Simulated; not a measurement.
# Quasiparticle gap of PtSe2/PtSe2 (aligned bilayer), part 2 of 2

How far does one-shot GW move the PBE gap of PtSe2/PtSe2 (aligned bilayer)?

PBE, then G0W0 on it, plane waves, PAW. Known limits of the many-body steps: finite bands, screening cutoff and k mesh; no spin-orbit coupling in G0W0; no spin polarisation.

So far. Step 3 (Bands along the symmetry lines): Over mesh and path the gap is 0.824 eV, from k = (0.100, 0.100, 0.000) to k = (0.250, 0.000, 0.000). The least direct gap found is 1.001 eV, at k = (0.200, 0.000, 0.000). On the 6×6×1 mesh alone the same run gives 1.189 eV, so that mesh misses an edge of PBE: 1.189 − 0.824 = +0.365 eV.

**4. The quasiparticle correction**

G0W0 replaces the xc potential by a self-energy built once from the orbitals of the start. Levels are corrected in the window of bands that the input names, at points of the mesh.

This step: G0W0 on PBE, plane waves, PAW; PAW set soft_1.

Input file input.yaml:

```yaml
crystal:
  lattice:
    - [3.74, 0.0, 0.0]
    - [-1.87, 3.2389350102, 0.0]
    - [0.0, 0.0, 40.9]
  atoms:
    - { symbol: Pt, position: [0.0, 0.0, 0.4240343687] }
    - { symbol: Se, position: [0.3333333333, 0.6666666667, 0.4558646416] }
    - { symbol: Se, position: [0.6666666667, 0.3333333333, 0.3920899919] }
    - { symbol: Pt, position: [0.0, 0.0, 0.5759656313] }
    - { symbol: Se, position: [0.6666666667, 0.3333333333, 0.6079100081] }
    - { symbol: Se, position: [0.3333333333, 0.6666666667, 0.5441353584] }
  periodic: [true, true, false]
kpoints:
  mp_grid: { grid: [6, 6, 1] }
hamiltonian:
  xc: pbe
  pseudopotentials: { kind: paw, paw: { folder: soft_1 } }
scf:
  occupations: { method: fixed }
  convergence: { dr2_threshold: 1.0e-10 }
gw:
  n_empty_bands: 284
  ecut_chi: 52.0
  qp_bands: [v2, c2]
  qp_kpoints: band_edges
  screening: { model: contour_deformation }
```

The run is started by

```console
> dft run input.yaml --threads 32 --pin off --max-ram 82944MiB --backend cuda --events-out ev --progress --plain --runs-dir out --devices 1 --max-vram 78GiB
```

Numbers of over 12 decimals in the logs are rounded to 6 here.

The log of the run:

```text
GPUs: using 1 of 1 available (devices: 1).
[...]
Crystal: 6 atoms, lattice volume = 495.447 Å³
Basis set: ecut = 420 eV, 9737 PW (Γ)
Bands: 60, of which v1, the nominal top of the filled ones, is band 50 counted from 1 (49 counted from 0)
Symmetry: 12 space group operations
[...]
k-points: 7 of 36 (time reversal used)
[...]
SCF iter   1: F=—  HF=-46929.710848 eV  |F-HF|=—  |Δ(HF+E_count)|=         —  Δρ=4.04e-2  dr2=8.95e0  ethr=3.10e-3  ⟨swp⟩=6.6  Hψ=1615  notcnv=0  defer=48
[...]
SCF iter   6: F=—  HF=-46928.098459 eV  |F-HF|=—  |Δ(HF+E_count)|=   2.77e-3  Δρ=2.77e-4  dr2=3.31e-4  ethr=2.86e-5  ⟨swp⟩=3.0  Hψ=622  notcnv=0  defer=55
[...]
SCF iter  11: F=—  HF=-46928.098619 eV  |F-HF|=—  |Δ(HF+E_count)|=   1.88e-8  Δρ=8.40e-7  dr2=7.91e-9  ethr=2.91e-10  ⟨swp⟩=2.7  Hψ=533  notcnv=0  defer=54
[...]
SCF iter  13: F=-46928.098619 eV  HF=-46928.098619 eV  |F-HF|=1.46e-10  |Δ(HF+E_count)|=  2.18e-10  Δρ=1.25e-7  dr2=8.05e-11  ethr=1.00e-12  ⟨swp⟩=20.3  Hψ=2698  notcnv=0
SCF 1 converged in 13 iterations: F = -46928.098619 eV  dr2 = 8.05e-11
[...]
NSCF: frozen V_eff on 7 k-points
the band table was solved once the SCF had ended and its energy, with any forces and stress, was formed, with the checks that follow a solve (2075 applications of the Hamiltonian). They found nothing against the state; the energy, forces and stress were not computed again (output.eigenvalues in the input reference)
[...]
G₀W₀ screening: q 1/7
[... further progress lines ...]
SCF converged after 13 iterations
Free energy (F): -46928.098619 eV
[...]
Internal energy: -46928.098619 eV  (E = F + TS)
E sigma→0 (E₀):  -46928.098619 eV
Fermi energy:    -5.349502 eV
[...]
--- Band table (eV; the first three rows and the last of 7) ---
  k-point 0: bands = [... 46 lower, -5.7828, -5.7699, -5.7184, -5.7184, -2.8178, -2.8178, -2.7155, -2.7155, ... 2 higher]
  k-point 1: bands = [... 46 lower, -5.8938, -5.8518, -5.7920, -5.3495, -4.1609, -3.9454, -3.1318, -3.0262, ... 2 higher]
  k-point 2: bands = [... 46 lower, -6.6108, -6.5636, -6.4827, -6.0258, -4.1537, -3.6322, -3.1849, -3.0603, ... 3 higher]
  k-point 6: bands = [... 46 lower, -6.8868, -6.7048, -6.6705, -6.4828, -4.0899, -4.0847, -3.7603, -3.7021, ... 4 higher]
  ° read free of the cell's end (the report's vacuum.weakly_bound_levels)
--- G₀W₀: contour deformation, 7 samples at zero and on the imaginary axis and 1 off it, 36 q-points, 284 empty bands' worth ---
  eigenvalues of the whole cell's RPA ε∞ on this k-mesh (on a slab, of 1 + 4πα/V) = 1.2431, 5.8912, 5.8912; static W/v taken at q = 0 is 0.338995
  gw.qp_kpoints: band_edges: 6 of 7 stored k-points solved, in 1 pass; an edge of the gap read off the rows below is read off those points alone
    valence top: of the k-points left out ik 3 came nearest to being solved in a further pass, in band 50 (counted from 1, as in the quasiparticle table): it holds the edge there only if its correction is more favourable than any solved in that band by at least 1.474 eV; those differ by 0.039 eV
    conduction bottom: of the k-points left out ik 3 came nearest to being solved in a further pass, in band 51 (counted from 1, as in the quasiparticle table): it holds the edge there only if its correction is more favourable than any solved in that band by at least 0.607 eV; those differ by 0.092 eV
    ik  band        ε_KS         Σx   Σc(E_QP)       V_xc       Z   E_QP_lin       E_QP  E_QP is
     0    49     -5.7184   -17.6712     1.6119   -16.0846  0.7175    -5.6932    -5.6931  root
     0    50     -5.7184   -17.6712     1.6119   -16.0846  0.7175    -5.6932    -5.6931  root
     0    51     -2.8178   -16.9817    -2.7624   -20.4796  0.6858    -2.0439    -2.0823  root
     0    52     -2.8178   -16.9817    -2.7624   -20.4796  0.6858    -2.0439    -2.0823  root
     1    49     -5.7920   -19.5003     2.0429   -17.4812  0.7168    -5.7682    -5.7682  root
     1    50     -5.3495   -18.4643     1.7271   -16.7696  0.7165    -5.3171    -5.3170  root
     1    51     -4.1609   -16.0829    -2.2352   -18.9660  0.7267    -3.4952    -3.5131  root
     1    52     -3.9454   -16.2768    -2.3680   -19.3281  0.7206    -3.2378    -3.2621  root
     2    49     -6.4827   -20.6753     2.7630   -17.8533  0.6882    -6.5420    -6.5416  root
     2    50     -6.0258   -20.0550     2.3195   -17.7314  0.7056    -6.0299    -6.0299  root
     2    51     -4.1537   -16.4677    -2.3397   -19.4689  0.7217    -3.4733    -3.4922  root
     2    52     -3.6322   -16.4615    -2.5467   -19.6943  0.7054    -2.9113    -2.9460  root
     4    49     -5.9333   -19.7910     2.3424   -17.4088  0.7054    -5.9731    -5.9730  root
     4    50     -5.4994   -19.4373     1.9605   -17.5118  0.7162    -5.4644    -5.4643  root
     4    51     -4.0952   -15.5804    -2.4647   -18.6921  0.7233    -3.4298    -3.4482  root
     4    52     -3.9891   -15.7672    -2.5332   -18.9815  0.7193    -3.2855    -3.3079  root
     5    49     -6.4588   -22.6143     3.1033   -19.4815  0.6941    -6.4884    -6.4883  root
     5    50     -6.1908   -22.0714     2.7914   -19.2883  0.7048    -6.1824    -6.1824  root
     5    51     -4.0620   -15.7115    -2.4724   -18.8280  0.7201    -3.3992    -3.4180  root
     5    52     -3.7599   -15.8921    -2.6228   -19.1924  0.7105    -3.0541    -3.0824  root
     6    49     -6.6705   -25.1184     3.7409   -21.3694  0.6879    -6.6785    -6.6785  root
     6    50     -6.4828   -24.9008     3.5002   -21.4315  0.6966    -6.4519    -6.4519  root
     6    51     -4.0899   -16.2565    -2.6230   -19.5769  0.7171    -3.3695    -3.3925  root
     6    52     -4.0847   -15.3559    -2.6382   -18.6402  0.7188    -3.4195    -3.4386  root
```

Run time: 9.5 s. Hardware: 1 × NVIDIA GB200 (shared by 2 runs) with 32 threads of Arm Neoverse V2, shared host; peak memory 1.8 GiB.

Numbers from this step:

| Item | Value |
| --- | --- |
| bands summed | 334 |
| plane waves in the screening matrix | 409 |
| q-points in the mesh | 36 |
| G0W0 gap over the corrected points | 1.804 eV |
| k of the valence top | 0, 0.1667, 0 |
| k of the conduction bottom | 0, 0.1667, 0 |
| starting gap on the mesh | 1.189 eV |
| Z at the valence top | 0.7165 |
| Z at the conduction bottom | 0.7267 |
| least direct G0W0 gap over the corrected points | 1.804 eV |

Over 6 of 7 irreducible mesh points the G0W0 gap is 1.804 eV, direct, at k = (0.000, 0.167, 0.000). The PBE gap of this run on the mesh is 1.189 eV. The two states that bound the G0W0 gap lie that far apart at the start, so the correction of the gap is 1.804 − 1.189 = +0.615 eV.

Labels follow the order of the start: v1 is the top filled band, c1 the lowest empty one; levels that stay degenerate share a row, the window can cut a multiplet, doubted levels are not marked in this list, bands outside the window were not corrected, and the list may be a part of the corrected levels. Levels before and after the correction, in eV, zero at the valence-band top of each column:

```tsv
	conduction bottom	valence top
Kohn-Sham	1.19	0.00
G0W0	1.80	0.00
```

```tsv
	level	occupation	energy (eV)
Kohn-Sham	(0 0.167 0) v2	2	-0.442
Kohn-Sham	(0 0.167 0) v1	2	0.000
Kohn-Sham	(0 0.167 0) c1	0	1.189
Kohn-Sham	(0 0.167 0) c2	0	1.404
G0W0	(0 0.167 0) v2	2	-0.451
G0W0	(0 0.167 0) v1	2	0.000
G0W0	(0 0.167 0) c1	0	1.804
G0W0	(0 0.167 0) c2	0	2.055
```

The parts of the quasiparticle energy for the two states that bound the G0W0 gap, in eV on the run's own scale (QP = start + Σx + Σc − Vxc, with Σc at the quasiparticle energy):

```tsv
edge	k	band	start	Σx	Σc	Vxc	Z	QP
valence top	(0.000, 0.167, 0.000)	50	−5.349	−18.464	1.727	−16.770	0.717	−5.317
conduction bottom	(0.000, 0.167, 0.000)	51	−4.161	−16.083	−2.235	−18.966	0.727	−3.513
```

**5. Spin-orbit coupling in PBE**

This run has two-component orbitals with spin-orbit coupling.

This step: DFT, PBE with spin-orbit coupling, plane waves, PAW; PAW set soft_1.

input.yaml, as its differences from that of step 4:

```diff
@@ -15,13 +15,23 @@
   mp_grid: { grid: [6, 6, 1] }
+  band_path:
+    path:
+      - [0.0, 0.0, 0.0]
+      - [0.5, 0.0, 0.0]
+      - [0.3333333333, 0.3333333333, 0.0]
+      - [0.1, 0.1, 0.0]
+      - [0.25, 0.0, 0.0]
+      - [0.2, 0.0, 0.0]
+    npoints: 1
 hamiltonian:
   xc: pbe
-  pseudopotentials: { kind: paw, paw: { folder: soft_1 } }
+  pseudopotentials: { kind: paw_fr, paw: { folder: soft_1 } }
 scf:
-  occupations: { method: fixed }
-  convergence: { dr2_threshold: 1.0e-10 }
-gw:
-  n_empty_bands: 284
-  ecut_chi: 52.0
-  qp_bands: [v2, c2]
-  qp_kpoints: band_edges
-  screening: { model: contour_deformation }
+  occupations: { method: fermi_dirac, width: 0.02 }
+  n_extra_bands: 12
+magnetization:
+  noncollinear: true
+  spin_orbit: true
+output:
+  eigenvalues: true
+  forces: true
+  stress: true
```

The log of the run:

```text
[...]
GPUs: using 1 of 1 available (devices: 1).
[...]
non-collinear run that drives no moment, with spin-orbit: no starting moment large enough to seed its density (crystal.atoms[].spin), no starting occupations that ask for one, no magnetisation constraint and no magnetic field, so the semilocal B_xc is pinned to zero
[...]
Crystal: 6 atoms, lattice volume = 495.447 Å³
Basis set: ecut = 420 eV, 9737 PW (Γ), exchange–correlation on 50×50×576 points (8 copies of the dense FFT grid, shifted against one another)
Bands: 112, of which v1, the nominal top of the filled ones, is band 100 counted from 1 (99 counted from 0)
Symmetry: 12 space group operations + 12 with time reversal
[...]
k-points: 7 of 36 (time reversal used)
Projection manifold: j_resolved (fully-relativistic pseudo-atomic orbitals)
[...]
SCF iter   1: F=—  HF=-46999.938314 eV  |F-HF|=—  |Δ(HF+E_count)|=         —  Δρ=4.21e-2  dr2=1.03e1  dr2_m=0.00e0 (ungated)  ethr=3.10e-3  |M|=0.00e0 ∫|m|=0.00e0 μB  |m|>n=0.0e0 m-floor=0.0e0 τ_xc=0.0e0  β_m=0.30  ⟨swp⟩=15.0  Hψ=5236  notcnv=0
[...]
spin=Noncollinear: Resta preconditioning applied to the charge; magnetization (m_x, m_y, m_z) channels mix plain (no charge-response kernel on spin).
SCF iter   2: F=—  HF=-46998.158104 eV  |F-HF|=—  |Δ(HF+E_count)|=    1.78e0  Δρ=1.49e-2  dr2=5.10e-1  dr2_m=0.00e0 (ungated)  ethr=3.10e-3  |M|=0.00e0 ∫|m|=0.00e0 μB  |m|>n=0.0e0 m-floor=0.0e0 τ_xc=0.0e0  β_m=0.31  ⟨swp⟩=3.4  Hψ=1867  notcnv=0  defer=28
[...]
SCF iter   6: F=—  HF=-46998.074563 eV  |F-HF|=—  |Δ(HF+E_count)|=   1.06e-4  Δρ=2.73e-4  dr2=9.21e-4  dr2_m=0.00e0 (ungated)  ethr=1.55e-5  |M|=0.00e0 ∫|m|=0.00e0 μB  |m|>n=0.0e0 m-floor=0.0e0 τ_xc=0.0e0  β_m=0.62  ⟨swp⟩=2.6  Hψ=1111  notcnv=0  defer=28
[...]
SCF 1 converged in 11 iterations: F = -46998.073589 eV  dr2 = 4.88e-8
[...]
SCF converged after 11 iterations
[...]
--- Band table (eV; the first three rows and the last of 7) ---
[...]
```

The job ended after 3.3 s (1 × NVIDIA GB200 (shared by 2 runs) with 32 threads; peak memory 1.5 GiB; 14 s of CPU time).

Numbers from this step:

```
gap                             : 0.7704 eV
valence top at                  : k = (0.100, 0.100, 0.000)
conduction bottom at            : k = (0.250, 0.000, 0.000)
least direct gap                : 0.9690 eV
cell height                     : 40.9 Å
thickness between outer atoms   : 8.827 Å
ionisation potential (top face) : 5.245 eV
electron affinity (top face)    : 4.475 eV
```

Over mesh and listed points the gap is 0.770 eV, from k = (0.100, 0.100, 0.000) to k = (0.250, 0.000, 0.000). The least direct gap found is 0.969 eV, at k = (0.200, 0.000, 0.000). On the 6×6×1 mesh alone the same run gives 1.153 eV, so that mesh misses an edge of PBE+SOC: 1.153 − 0.770 = +0.383 eV. PBE+SOC against PBE: 0.770 − 0.824 = −0.054 eV, with the same mesh, set of files (read in its fully relativistic form for the spin-orbit run) and cutoff, and both edges at the same k points. The spin-orbit run sees mesh and listed points alone, so its gap is an upper bound: the coupling can move an edge off these points, the more so as this crystal has no centre of inversion, and the change over the zone, its sign included where it is small, is not known.

**6. The runs together**

Each gap is the least one over the points named; times are wall times on shared hosts, not benchmarks. A G0W0 time includes the run's own self-consistent start. Runs with listed points see these and the mesh alone, so an edge that moves elsewhere is missed.

```tsv
level	mesh	files, cutoff	bands summed, screening	points	gap (eV)	valence top	conduction bottom	least direct gap (eV)	time
PBE	6×6×1	soft_1 PAW, 420 eV	-	mesh and path	0.824	(0.100, 0.100, 0.000)	(0.250, 0.000, 0.000)	1.001	2.5 s
PBE+SOC	6×6×1	soft_1 PAW, 420 eV	-	mesh and listed points	0.770	(0.100, 0.100, 0.000)	(0.250, 0.000, 0.000)	0.969	3.3 s
G0W0@PBE	6×6×1	soft_1 PAW, 420 eV	334, 52 eV	6 of 7 irreducible mesh points	1.804	(0.000, 0.167, 0.000)	(0.000, 0.167, 0.000)	1.804	9.5 s
```

**7. Summary of results**

```
PBE gap over mesh and path                       : 0.824 eV, from k = (0.100, 0.100, 0.000) to k = (0.250, 0.000, 0.000)
G0W0@PBE gap over 6 of 7 irreducible mesh points : 1.804 eV, direct, at k = (0.000, 0.167, 0.000)
PBE+SOC gap over mesh and listed points          : 0.770 eV
GW settings                                      : 6×6×1 mesh, 284 empty bands, screening to 52 eV, PAW set soft_1 files
known limits                                     : finite bands, screening cutoff and k mesh; no spin-orbit coupling in G0W0; no spin polarisation
```

Over 6 of 7 irreducible mesh points the G0W0 gap is 1.804 eV, direct, at k = (0.000, 0.167, 0.000). The PBE gap of this run on the mesh is 1.189 eV. The two states that bound the G0W0 gap lie that far apart at the start, so the correction of the gap is 1.804 − 1.189 = +0.615 eV. The valence state moves by −5.317 − (−5.349) = +0.032 eV and the conduction state by −3.513 − (−4.161) = +0.648 eV, on the run's own scale; how far single levels stand from their limit in bands is not shown. Over mesh and path, PBE puts the valence top at k = (0.100, 0.100, 0.000) and conduction bottom at k = (0.250, 0.000, 0.000), where no G0W0 correction was computed. The G0W0 gap over the whole zone is therefore not known from this run; at its settings it can only be equal to or under the 1.804 eV found, and no correction is carried over from another point. For the start itself the gap is 0.824 eV over mesh and path and 1.189 eV on the mesh of the G0W0 run. No second run with other bands and screening cutoff is shown, so the distance to the basis limit is not known. PBE+SOC against PBE: 0.770 − 0.824 = −0.054 eV, with the same mesh, set of files (read in its fully relativistic form for the spin-orbit run) and cutoff, and both edges at the same k points. The spin-orbit run sees mesh and listed points alone, so its gap is an upper bound: the coupling can move an edge off these points, the more so as this crystal has no centre of inversion, and the change over the zone, its sign included where it is small, is not known. What spin-orbit coupling does to the G0W0 levels was not computed, so no sum with the G0W0 gap is formed. The G0W0 runs are scalar-relativistic. The runs have no spin polarisation, and the cell holds Pt; whether a magnetic state lies lower is not shown here. Where d states form a band edge, one-shot GW is known to depend on its start; the orbital character of the edges was not analysed here. No pair of G0W0 runs that differ in the mesh alone is shown (6×6×1 is a supercell whose nearest images lie 22 Å apart), so the error from the mesh is not known here. G0W0 is shown with one set of atomic data (soft_1 PAW), so the error from the files is not known here.

[Paths, hosts, dates, memory and timing lines, banners, echoed tables and standing remarks are left out of the program output.]

[Logs are printed without paths, hosts, clocks, repeated set-up lines and the standing remarks that a program may print on its own settings, such as how far it seeks lower states.]

[Runs of the session that timed out or met a known fault of the program may be left out.]

[Cells called generated may have been cut or substituted from an entry of the Crystallography Open Database or the Materials Project.]

[Hosts, paths, dates, database ids (printed as entryN), source tags and the programs' standing remarks are cut or masked in the printed files.]
